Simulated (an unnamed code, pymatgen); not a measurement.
# Powder patterns of Mg7Ir with pymatgen

Aim: the powder lines of Mg7Ir, from the structure by a short script. A made-up structure: cell and coordinates come from a r2SCAN relaxation of a made-up starting structure.

Library: pymatgen 2026.9.24; kinematic powder neutron diffraction, constant wavelength, bound coherent scattering lengths of natural elements, Lorentz factor 1/(sin² θ cos θ), nuclear scattering alone.

## Run 1: neutrons of λ = 1.909 Å (absorption by Ir left out)

POSCAR:

```
sample
1.0
    6.0875315400     0.0000000000     0.0000000000
   -3.0437657700     5.2719569600     0.0000000000
    0.0000000000     0.0000000000     4.8184691900
Ir Mg
1 7
Direct
0.00000000 0.00000000 0.00000000
0.33333333 0.66666667 0.50000000
0.84470000 0.68940000 0.50000000
0.84470000 0.15530000 0.50000000
0.31060000 0.15530000 0.50000000
0.99974000 0.49987000 0.00000000
0.50013000 0.49987000 0.00000000
0.50013000 0.00026000 0.00000000
```

Contents of run.py:

```python
from pymatgen.analysis.diffraction.neutron import NDCalculator
from pymatgen.core import Structure

s = Structure.from_file("POSCAR")
print(s.composition.formula, "|", len(s), "sites | density %.3f g/cm^3" % s.density)
calc = NDCalculator(wavelength=1.909)
pat = calc.get_pattern(s, two_theta_range=(5, 80))
rows = sorted(zip(pat.y, pat.x, pat.d_hkls, pat.hkls), key=lambda r: -r[0])[:25]
print("the strongest lines\n     I   2theta       d  hkl")
for i, tt, d, hkls in rows:
    print("%6.1f %8.3f %7.4f  " % (i, tt, d) + " ".join("(" + " ".join(map(str, h["hkl"])) + ")x%d" % h["multiplicity"] for h in hkls))
```

```console
$ python run.py
```

```text
Mg7 Ir1 | 8 sites | density 3.891 g/cm^3
the strongest lines
     I   2theta       d  hkl
 100.0   48.755  2.3126  (2 0 -2 1)x12
  32.7   77.685  1.5219  (4 -2 -2 0)x6
  24.2   46.680  2.4092  (0 0 0 2)x2
  22.1   64.923  1.7784  (2 0 -2 2)x12
  22.0   42.459  2.6360  (2 0 -2 0)x6
   6.1   20.862  5.2720  (1 0 -1 0)x6
   5.0   62.445  1.8414  (3 -1 -2 1)x24
   2.3   51.646  2.1913  (1 0 -1 2)x12
   2.0   31.134  3.5567  (1 0 -1 1)x12
   1.7   43.545  2.5733  (2 -1 -1 1)x12
   1.6   70.641  1.6509  (3 0 -3 1)x12
   1.4   36.552  3.0438  (2 -1 -1 0)x6
   1.2   60.699  1.8891  (2 -1 -1 2)x12
   1.1   22.851  4.8185  (0 0 0 1)x2
   0.8   65.798  1.7573  (3 0 -3 0)x6
   0.5   76.870  1.5355  (3 -1 -2 2)x24
   0.5   76.814  1.5364  (1 0 -1 3)x12
   0.4   57.243  1.9926  (3 -1 -2 0)x12
   0.1   72.922  1.6062  (0 0 0 3)x2
```

Run time: 2.2 s on 4 threads of Intel(R) Xeon(R) Platinum 8488C (Sapphire Rapids), with other jobs on the host, peak memory 0.16 GiB.

19 lines are printed; the strongest is 201 at 48.76° (d = 2.313 Å).

**Reading.** The cell of run 1 is hexagonal, P-6m2. In the true structure no condition holds for general hkl: the lattice is primitive. The space group sets no further condition on zones or rows. Absences alone leave P3, P-3, P312, P321, P3m1, P31m, P-31m, P-3m1, P6, P-6, P6/m, P622, P6mm, P-6m2, P-62m and P6/mmm; intensities must choose among them. pymatgen writes hexagonal indices with four numbers and prints one member of each family of equal d, which need not be the member that the centring allows; its multiplicities count absent members too.

[Logs are printed without paths, hosts, clocks, repeated set-up lines and the standing remarks that a program may print on its own settings, such as how far it seeks lower states.]

[A formula made up here can match a known compound.]
